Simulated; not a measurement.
# What SnPb (model cell, started as rocksalt type) distorts into, part 2 of 3

Aim: this structure of SnPb (model cell, started as rocksalt type) is to be tested for unstable modes, and one is followed downhill.

DFT PBEsol, scalar-relativistic, plane waves, PAW; PAW set soft_1.

So far, highest frequency on the path or at a solved wavevector (cm⁻¹): step 2 (response at finite wavevector) 113. Also lowest frequency on the path (cm⁻¹): step 2 -26.3.

The structure was built from a prototype and need not be the compound's stable phase.

## (4) The mode frozen in, largest atomic shift 0.6 Å

The atoms are moved along the unstable eigenvector, the largest shift by 0.6 Å, with the cell fixed.

input.yaml reads:

```yaml
crystal:
  lattice:
    - [0.0, -3.1111967091, -3.1111967091]
    - [0.0, 3.1111967091, -3.1111967091]
    - [6.2223934182, 0.0, 0.0]
  atoms:
    - { symbol: Pb, position: [0.3742700952, 0.5454247875, 0.5] }
    - { symbol: Pb, position: [0.1257299048, -0.0454247875, 0.0] }
    - { symbol: Sn, position: [0.6282530891, 0.4536636147, 0.0] }
    - { symbol: Sn, position: [-0.1282530891, 0.0463363853, 0.5] }
kpoints:
  mp_grid: { grid: [10, 10, 8] }
hamiltonian:
  xc: pbesol
  pseudopotentials: { kind: paw, paw: { folder: soft_1 }, xc_functional: pbe }
scf:
  occupations: { method: methfessel_paxton, width: 0.2 }
output:
  forces: true
  stress: true
  eigenvalues: true
```

Run with:

```bash
$ dft run input.yaml --threads 4 --pin off --max-ram 10240MiB --backend cpu --events-out ev --progress --plain --runs-dir out
```

Numbers of over 12 decimals in the logs are rounded to 6 here.

What it wrote:

```text
[...]
Crystal: 4 atoms, lattice volume = 120.460 Å³
Basis set: ecut = 420 eV, 2405 PW (Γ), exchange–correlation on 60×60×90 points (8 copies of the dense FFT grid, shifted against one another)
Bands: 34, of which v1, the nominal top of the filled ones, is band 28 counted from 1 (27 counted from 0)
Symmetry: 4 space group operations
[...]
k-points: 260 of 800
[...]
k-point 0: bands = [... 24 lower, 6.3148, 8.1456, 9.0918, 9.3774, 10.0516, 11.5333, 13.7663, 14.0984, ... 2 higher]
  k-point 1: bands = [... 24 lower, 6.3116, 8.1793, 9.0472, 9.1403, 9.9008, 11.9129, 13.5509, 14.1948, ... 2 higher]
  k-point 2: bands = [... 24 lower, 6.9572, 8.2642, 8.7879, 8.9132, 9.5528, 12.4730, 12.8825, 13.3235, ... 2 higher]
  k-point 259: bands = [... 24 lower, 6.0720, 6.0720, 6.3761, 6.3761, 12.0707, 12.0707, 12.4907, 12.4907, ... 2 higher]
[key lines of the parts left out:]
SCF converged after 8 iterations
Free energy (F): -35413.541395 eV
Fermi energy:    10.024493 eV
P = ⅓ Tr σ = -0.7897 GPa (-7.897 kbar)
```

Elapsed: 17 s, on 4 threads of Arm Neoverse V1, shared host; peak memory 0.93 GiB; 65 s of CPU time.

This step gave:

```yaml
pressure: -0.7897 GPa
energy_from_the_undistorted_cell: -23.23 meV/atom
```

The energy, extrapolated to zero smearing, is -23.23 meV/atom against the undistorted cell.

The run ends at a pressure of -0.79 GPa, with forces up to 0.035 eV/Å.

## (5) Energy along the mode, all amplitudes (two of the runs are shown above)

An imaginary frequency means negative curvature, so the energy should fall and then rise again as anharmonic terms take over.

Numbers from this step:

- depth at the lowest point sampled: 23.23 meV/atom
- largest atomic shift at that point: 0.6 Å

The energy from the parent by largest atomic shift:

```
largest atomic shift (Å)  energy from the parent (meV/atom)
                   0.000                                  0
                   0.040                             -0.206
                   0.080                             -0.832
                   0.140                              -2.59
                   0.220                              -6.42
                   0.320                              -12.1
                   0.450                              -18.8
                   0.600                              -23.2
```

Displacement at unit largest shift by atom:

```
atom  x (Å)   y (Å)   z (Å)   size
 Pb1  0.000   0.887   0.416  0.980
 Pb2  0.000  -0.887  -0.416  0.980
 Sn3  0.000  -0.905  -0.425  1.000
 Sn4  0.000   0.905   0.425  1.000
```

The lowest of the steps tried is the last one, at 0.6 Å, 23.2 meV/atom below the parent; the bottom of the well need not coincide with a step.

## (6) Relaxing from the distorted cell

Starting from the lowest point found, all atoms and the cell are let go, so that strain and other modes of the same symmetry can join in.

input.yaml, as its differences from that of step 4:

```diff
@@ -21 +21,6 @@
   eigenvalues: true
+relax:
+  adjacent_minimum: "off"
+  f_tol: 0.002
+  max_steps: 120
+  cell: { stress_tol: 0.03 }
```

What it wrote:

```text
[...]
Crystal: 4 atoms, lattice volume = 120.460 Å³
Basis set: ecut = 420 eV, 2405 PW (Γ), exchange–correlation on 60×60×90 points (8 copies of the dense FFT grid, shifted against one another)
Bands: 34, of which v1, the nominal top of the filled ones, is band 28 counted from 1 (27 counted from 0)
Symmetry: 4 space group operations
[...]
k-points: 260 of 800
[...]
SCF iter   1: F=—  HF=-35413.989889 eV  |F-HF|=—  |Δ(HF+E_count)|=         —  Δρ=2.08e-2  dr2=1.21e0  ethr=3.10e-3  ⟨swp⟩=7.1  Hψ=40999  notcnv=0
[...]
SCF iter   8: F=-35413.541395 eV  HF=-35413.541395 eV  |F-HF|=3.83e-9  |Δ(HF+E_count)|=   2.63e-8  S|Δr|=    0.00e0  Δρ=3.10e-6  dr2=1.71e-8  ethr=1.79e-10  ⟨swp⟩=10.2  Hψ=44684  notcnv=0
SCF 1 converged in 8 iterations: F = -35413.541395 eV  dr2 = 1.71e-8
[...]
relax step   1: F+E_penalty+E_count = -35413.54139522 eV  Δ(F+E_penalty+E_count) = +0.000e0 eV  max|allowed force component| = 2.937e-2 eV/Å  Δτ_max = 0.0000 Å  P = -0.790 GPa  Ω = 120.460 Å³  (8 SCF iters, dr2 threshold 1.00e-7 eV, accepted)
Crystal: 4 atoms, lattice volume = 116.560 Å³
Basis set: ecut = 420 eV, 2315 PW (Γ), exchange–correlation on 60×60×90 points (8 copies of the dense FFT grid, shifted against one another)
[...]
SCF iter   6: F=-35413.672813 eV  HF=-35413.672813 eV  |F-HF|=5.01e-8  |Δ(HF+E_count)|=   1.48e-7  S|Δr|=    0.00e0  Δρ=9.51e-6  dr2=1.32e-7  ethr=7.14e-10  ⟨swp⟩=7.3  Hψ=42981  notcnv=0
SCF 2 converged in 6 iterations: F = -35413.672813 eV  dr2 = 1.32e-7
relax step   2: F+E_penalty+E_count = -35413.67281303 eV  Δ(F+E_penalty+E_count) = -1.314e-1 eV  max|allowed force component| = 1.026e-1 eV/Å  Δτ_max = 0.0511 Å  P = +0.189 GPa  Ω = 116.560 Å³  energy of the carried Pulay correction = +4.339e-4 eV  (6 SCF iters, dr2 threshold 4.00e-7 eV, accepted)
Crystal: 4 atoms, lattice volume = 116.697 Å³
Basis set: ecut = 420 eV, 2283 PW (Γ), exchange–correlation on 60×60×90 points (8 copies of the dense FFT grid, shifted against one another)
[...]
SCF iter   6: F=-35413.761804 eV  HF=-35413.761805 eV  |F-HF|=1.10e-7  |Δ(HF+E_count)|=   2.43e-7  S|Δr|=    0.00e0  Δρ=1.60e-5  dr2=3.71e-7  ethr=7.14e-10  ⟨swp⟩=6.1  Hψ=50146  notcnv=0
SCF 3 converged in 6 iterations: F = -35413.761804 eV  dr2 = 3.71e-7
relax step   3: F+E_penalty+E_count = -35413.76180441 eV  Δ(F+E_penalty+E_count) = -8.899e-2 eV  max|allowed force component| = 1.112e-1 eV/Å  Δτ_max = 0.1188 Å  P = -0.170 GPa  Ω = 116.697 Å³  energy of the carried Pulay correction = +4.182e-4 eV  (6 SCF iters, dr2 threshold 4.00e-7 eV, accepted)
[... from here on, the SCF cycles and remarks between the steps are left out ...]
relax step   4: F+E_penalty+E_count = -35413.82325605 eV  Δ(F+E_penalty+E_count) = -6.145e-2 eV  max|allowed force component| = 5.441e-2 eV/Å  Δτ_max = 0.1935 Å  P = +0.665 GPa  Ω = 113.627 Å³  energy of the carried Pulay correction = +7.764e-4 eV  (7 SCF iters, dr2 threshold 4.00e-7 eV, accepted)
relax step   5: F+E_penalty+E_count = -35413.85391649 eV  Δ(F+E_penalty+E_count) = -3.066e-2 eV  max|allowed force component| = 9.754e-2 eV/Å  Δτ_max = 0.1305 Å  P = +0.133 GPa  Ω = 114.442 Å³  energy of the carried Pulay correction = +6.799e-4 eV  (7 SCF iters, dr2 threshold 4.00e-7 eV, accepted)
relax step   6: F+E_penalty+E_count = -35413.90001937 eV  Δ(F+E_penalty+E_count) = -4.610e-2 eV  max|allowed force component| = 1.400e-1 eV/Å  Δτ_max = 0.1989 Å  P = +0.001 GPa  Ω = 114.225 Å³  energy of the carried Pulay correction = +7.055e-4 eV  (7 SCF iters, dr2 threshold 4.00e-7 eV, accepted)
relax step   7: F+E_penalty+E_count = -35413.81402789 eV  Δ(F+E_penalty+E_count) = +8.599e-2 eV  max|allowed force component| = 3.021e-1 eV/Å  Δτ_max = 0.1953 Å  P = +1.233 GPa  Ω = 112.730 Å³  energy of the carried Pulay correction = +8.841e-4 eV  (7 SCF iters, dr2 threshold 4.00e-7 eV, rejected (line search))
relax step   8: F+E_penalty+E_count = -35413.93641842 eV  Δ(F+E_penalty+E_count) = -3.640e-2 eV  max|allowed force component| = 4.967e-2 eV/Å  Δτ_max = 0.0948 Å  P = +0.554 GPa  Ω = 112.465 Å³  energy of the carried Pulay correction = +9.163e-4 eV  (11 SCF iters, accepted)
relax step   9: F+E_penalty+E_count = -35413.94180705 eV  Δ(F+E_penalty+E_count) = -5.389e-3 eV  max|allowed force component| = 3.252e-3 eV/Å  Δτ_max = 0.0466 Å  P = -0.193 GPa  Ω = 114.015 Å³  energy of the carried Pulay correction = +7.304e-4 eV  (6 SCF iters, dr2 threshold 4.00e-7 eV, accepted)
relax step  10: F+E_penalty+E_count = -35413.94222645 eV  Δ(F+E_penalty+E_count) = -4.194e-4 eV  max|allowed force component| = 5.753e-4 eV/Å  Δτ_max = 0.0048 Å  P = +0.006 GPa  Ω = 113.593 Å³  energy of the carried Pulay correction = +7.806e-4 eV  (5 SCF iters, dr2 threshold 1.67e-7 eV, accepted)
relax step  11: F+E_penalty+E_count = -35413.94228135 eV  Δ(F+E_penalty+E_count) = -5.491e-5 eV  max|allowed force component| = 1.788e-3 eV/Å  Δτ_max = 0.0013 Å  P = +0.029 GPa  Ω = 113.541 Å³  energy of the carried Pulay correction = +7.867e-4 eV  (4 SCF iters, dr2 threshold 1.25e-8 eV, accepted)
relax step  12: F+E_penalty+E_count = -35413.94230051 eV  Δ(F+E_penalty+E_count) = -1.915e-5 eV  max|allowed force component| = 9.597e-5 eV/Å  Δτ_max = 0.0012 Å  P = -0.001 GPa  Ω = 113.599 Å³  energy of the carried Pulay correction = +7.798e-4 eV  (5 SCF iters, dr2 threshold 1.08e-8 eV, accepted)
Basis set: ecut = 420 eV, 2197 PW (Γ), exchange–correlation on 72×72×72 points (8 copies of the dense FFT grid, shifted against one another)
[...]
SCF iter   6: F=-35413.942845 eV  HF=-35413.942845 eV  |F-HF|=7.28e-12  |Δ(HF+E_count)|=  1.46e-11  S|Δr|=    0.00e0  Δρ=5.23e-8  dr2=2.30e-12  ethr=1.00e-12  ⟨swp⟩=6.9  Hψ=43806  notcnv=0
SCF 13 converged in 6 iterations: F = -35413.942845 eV  dr2 = 2.30e-12
relax step  13: F+E_penalty+E_count = -35413.94284478 eV  Δ(F+E_penalty+E_count) = -5.443e-4 eV  max|allowed force component| = 9.341e-5 eV/Å  Δτ_max = 0.0000 Å  P = -0.002 GPa  Ω = 113.599 Å³  stress off target by 2.43e-2 GPa  SCF on the basis re-selected at this cell (its energy is not comparable with the rows above)  (6 SCF iters)
basis re-selected at this cell: Δ(F+E_penalty+E_count) = -5.443e-4 eV, ΔP = -0.001 GPa vs the last step (what re-selecting the basis moved, of the pressure what is left beyond the Pulay correction that the steps carried, after the strain that the cell walked since its last selection, with what the two solves' SCF thresholds leave and, on support functions, any second-order correction that the steps lacked; it is no measure of the basis error at this ecutwfc). The dense FFT grid was sized anew with the basis: this SCF ran on 36×36×36 points, the steps before it on 30×30×45, so part of this shift can come from that change (see relax.cell in the input reference). [rest of the remark cut]
SCF converged after 6 iterations
[...]
Free energy (F): -35413.942845 eV
[...]
Internal energy: -35413.947098 eV  (E = F + TS)
E sigma→0 (E₀):  -35413.943908 eV
Entropy (-TS):   0.004253 eV (1.063 meV/atom)
Fermi energy:    11.103300 eV
Step filling:    the computed levels leave a gap of 0.0001 eV = 0.0 smearing widths at the electron count; against every level under it full and every level over it empty, smearing changes F+E_penalty+E_count by +0.503 meV and its σ→0 estimate by -0.561 meV
[...]
--- Forces (eV/Å), atoms counted from 1 ---
  atom   1  Pb    -0.00000000    -0.00005103     0.00009341
  atom   2  Pb     0.00000000     0.00005103    -0.00009341
  atom   3  Sn     0.00000000    -0.00003305    -0.00002789
  atom   4  Sn    -0.00000000     0.00003305     0.00002789
  max |Σ_I F_I| component: 6.78e-21 eV/Å
--- Stress (GPa, compression-positive) ---
       -0.024291       0.000000       0.000000
        0.000000       0.009541      -0.002156
        0.000000      -0.002156       0.008776
  P = ⅓ Tr σ = -0.0020 GPa (-0.020 kbar)
--- Band table (eV; the first three rows and the last of 260) ---
  k-point 0: bands = [... 24 lower, 7.4997, 7.6158, 7.6372, 12.9071, 13.0147, 13.1047, 13.1514, 13.2788, ... 2 higher]
  k-point 1: bands = [... 24 lower, 7.7390, 7.7604, 8.4624, 12.5122, 12.5187, 12.6624, 12.7054, 13.4030, ... 2 higher]
  k-point 2: bands = [... 24 lower, 8.1035, 8.1252, 10.1215, 11.5090, 11.5341, 11.9183, 11.9588, 13.7567, ... 2 higher]
  k-point 259: bands = [... 24 lower, 6.5864, 6.5864, 6.6147, 6.6147, 16.4153, 16.4153, 16.7109, 16.7109, ... 2 higher]
--- Relaxed structure (12 steps of the walk, 11 accepted, 1 SCFs on fresh bases) ---
  F+E_penalty+E_count = -35413.94284478 eV   max|allowed force component| = 9.341e-5 eV/Å   (the final SCF, on the basis selected at the relaxed cell)
  cell:  # Å, volume = 113.5993 Å³
    - [0.0, -3.403481, -3.403543]
    - [0.0, 3.411843, -3.411905]
    - [4.891313, 0.0, 0.0]
  atoms:
    - { symbol: Pb, position: [0.250012, 0.500012, 0.500000] }
    - { symbol: Pb, position: [0.249988, -1.2060056338553116e-5, 0.0] }
    - { symbol: Sn, position: [0.749994, 0.499985, 0.0] }
    - { symbol: Sn, position: [-0.249994, 1.5458673037441195e-5, 0.500000] }
```

It took 3.8 min on 4 threads; peak memory 1 GiB.

The steps of the relaxation:

```
step  energy less that of the first step (eV)  largest force component (eV/Å)  pressure (GPa)  volume (Å³)
   1                                   0.0000                          0.0294           -0.79       120.46
   2                                  -0.1314                          0.1026            0.19       116.56
   3                                  -0.2204                          0.1112           -0.17       116.70
   4                                  -0.2819                          0.0544            0.67       113.63
   5                                  -0.3125                          0.0975            0.13       114.44
   6                                  -0.3586                          0.1400            0.00       114.22
   7                                  -0.2726                          0.3021            1.23       112.73
   8                                  -0.3950                          0.0497            0.55       112.46
   9                                  -0.4004                          0.0033           -0.19       114.01
  10                                  -0.4008                          0.0006            0.01       113.59
  11                                  -0.4009                          0.0018            0.03       113.54
  12                                  -0.4009                          0.0001            0.00       113.60
 13*                                  -0.4014                          0.0001            0.00       113.60
```

Relaxation steps marked * repeat the geometry before them on a plane-wave basis chosen anew for their cell, so energy and pressure can jump there. Relaxation step 7 was tried and not accepted.

Forces are held to the 4 operations that the run works with; a distortion that breaks them can't arise in this run.

```
     cell as run  before  after   change
           a (Å)   4.400  4.813   +9.4 %
           b (Å)   4.400  4.825   +9.7 %
           c (Å)   6.222  4.891  -21.4 %
volume (Å³/atom)   30.11  28.40   -5.7 %
```

The atoms that moved most (Å, as changes of fractional coordinates times the final cell):

```
atom     dx      dy      dz  length
 Pb1  0.000   0.268   0.578   0.637
 Pb2  0.000  -0.268  -0.578   0.637
 Sn3  0.000  -0.256  -0.572   0.627
 Sn4  0.000   0.256   0.572   0.627
```

Final coordinates:

```xyz
4
Lattice="0.0000 -3.4035 -3.4035 0.0000 3.4118 -3.4119 4.8913 0.0000 0.0000" Properties=species:S:1:pos:R:3 pbc="T T T"
Pb    2.4457    0.8551   -2.5569
Pb    0.0000   -0.8509   -0.8508
Sn    0.0000   -0.8467   -4.2585
Sn    2.4457    0.8509    0.8508
```

This step gave:

* pressure: -0.001991 GPa
* volume per atom: 28.40 Å³

The distorted start has space group P2_1/m; the relaxation ends in Cmmm.

## (7) The new phase in its own primitive cell

The relaxed structure is symmetrised, reduced to its primitive cell and relaxed tightly, as its phonons need.

System of this step: SnPb (model cell, started as rocksalt type). It takes space group Cmmm (No. 65, orthorhombic). Conventional cell: a = 4.825 Å, b = 4.891 Å, c = 4.813 Å, α = 90.00°, β = 90.00°, γ = 90.00°. Pb has 8 Sn at 3.41 to 3.43 Å and 4 Pb at 3.44 Å nearest. Sn has 8 Pb at 3.41 to 3.43 Å and 4 Sn at 3.44 Å nearest. Farther neighbours are not listed.

input.yaml, the sections that differ from step 6:

```yaml
crystal:
  lattice:
    - [2.4125591006, -2.4456565819, 0.0]
    - [2.4125591006, 2.4456565819, 0.0]
    - [0.0, 0.0, 4.8132924554]
  atoms:
    - { symbol: Pb, position: [0.0, 0.0, 0.0] }
    - { symbol: Sn, position: [0.5, 0.5, 0.5] }
kpoints:
  mp_grid: { grid: [12, 12, 10] }
relax:
  adjacent_minimum: "off"
  f_tol: 0.001
  max_steps: 60
  cell: { stress_tol: 0.01 }
# hamiltonian, scf, output: as in step 6
```

What it wrote:

```text
[...]
Crystal: 2 atoms, lattice volume = 56.800 Å³
Basis set: ecut = 420 eV, 1089 PW (Γ), exchange–correlation on 48×48×72 points (8 copies of the dense FFT grid, shifted against one another)
Bands: 18, of which v1, the nominal top of the filled ones, is band 14 counted from 1 (13 counted from 0)
Symmetry: 8 space group operations
[...]
k-points: 258 of 1440
[...]
k-point 257: bands = [... 10 lower, 4.5632, 6.2897, 9.4767, 9.4782, 9.5519, 9.5533, 10.9241, 11.0832, ... 4 higher]
--- Relaxed structure (6 steps of the walk, 6 accepted, 1 SCFs on fresh bases) ---
[...]
cell:  # Å, volume = 56.7347 Å³
    - [2.445824, -2.445423, 0.0]
    - [2.445824, 2.445423, 0.0]
    - [0.0, 0.0, 4.742850]
  atoms:
    - { symbol: Pb, position: [0, 0, 0.0] }
    - { symbol: Sn, position: [0.5, 0.5, 0.5] }
[key lines of the parts left out:]
SCF converged after 7 iterations
Free energy (F): -17706.963560 eV
Fermi energy:    11.084644 eV
P = ⅓ Tr σ = -0.0009 GPa (-0.009 kbar)
```

Elapsed: 29 s, on 4 threads; peak memory 0.57 GiB; 1.9 min of CPU time.

The steps of the relaxation:

```
step  energy less that of the first step (eV)  largest force component (eV/Å)  pressure (GPa)  volume (Å³)
   1                                   0.0000                          0.0000           -0.03        56.80
   2                                  -0.0015                          0.0000            0.00        56.75
   3                                  -0.0020                          0.0000           -0.02        56.76
   4                                  -0.0021                          0.0000            0.00        56.73
   5                                  -0.0021                          0.0000           -0.03        56.77
   6                                  -0.0021                          0.0000            0.00        56.73
  7*                                  -0.0021                          0.0000            0.00        56.73
```

Relaxation steps marked * repeat the geometry before them on a plane-wave basis chosen anew for their cell, so energy and pressure can jump there.

Forces are held to the 8 operations that the run works with; a distortion that breaks them can't arise in this run.

```
     cell as run  before  after  change
           a (Å)   3.435  3.459  +0.7 %
           b (Å)   3.435  3.459  +0.7 %
           c (Å)   4.813  4.743  -1.5 %
           γ (°)   90.78  89.99  -0.9 %
volume (Å³/atom)   28.40  28.37  -0.1 %
```

The relaxed structure:

```xyz
2
Lattice="2.4458 -2.4454 0.0000 2.4458 2.4454 0.0000 0.0000 0.0000 4.7429" Properties=species:S:1:pos:R:3 pbc="T T T"
Pb    0.0000    0.0000    0.0000
Sn    2.4458    0.0000    2.3714
```

Numbers from this step:

* pressure: -8.79e-4 GPa
* volume per atom: 28.37 Å³

The forces vanish by symmetry and the pressure is -0.001 GPa, within the tolerances set. The cell now holds 28.37 Å³/atom.

(Continued in part 3 of 3.)

[Logs are printed without paths, hosts, clocks, repeated set-up lines and the standing remarks that a program may print on its own settings, such as how far it seeks lower states.]

[Hosts, paths, dates, database ids (printed as entryN), source tags and the programs' standing remarks are cut or masked in the printed files.]
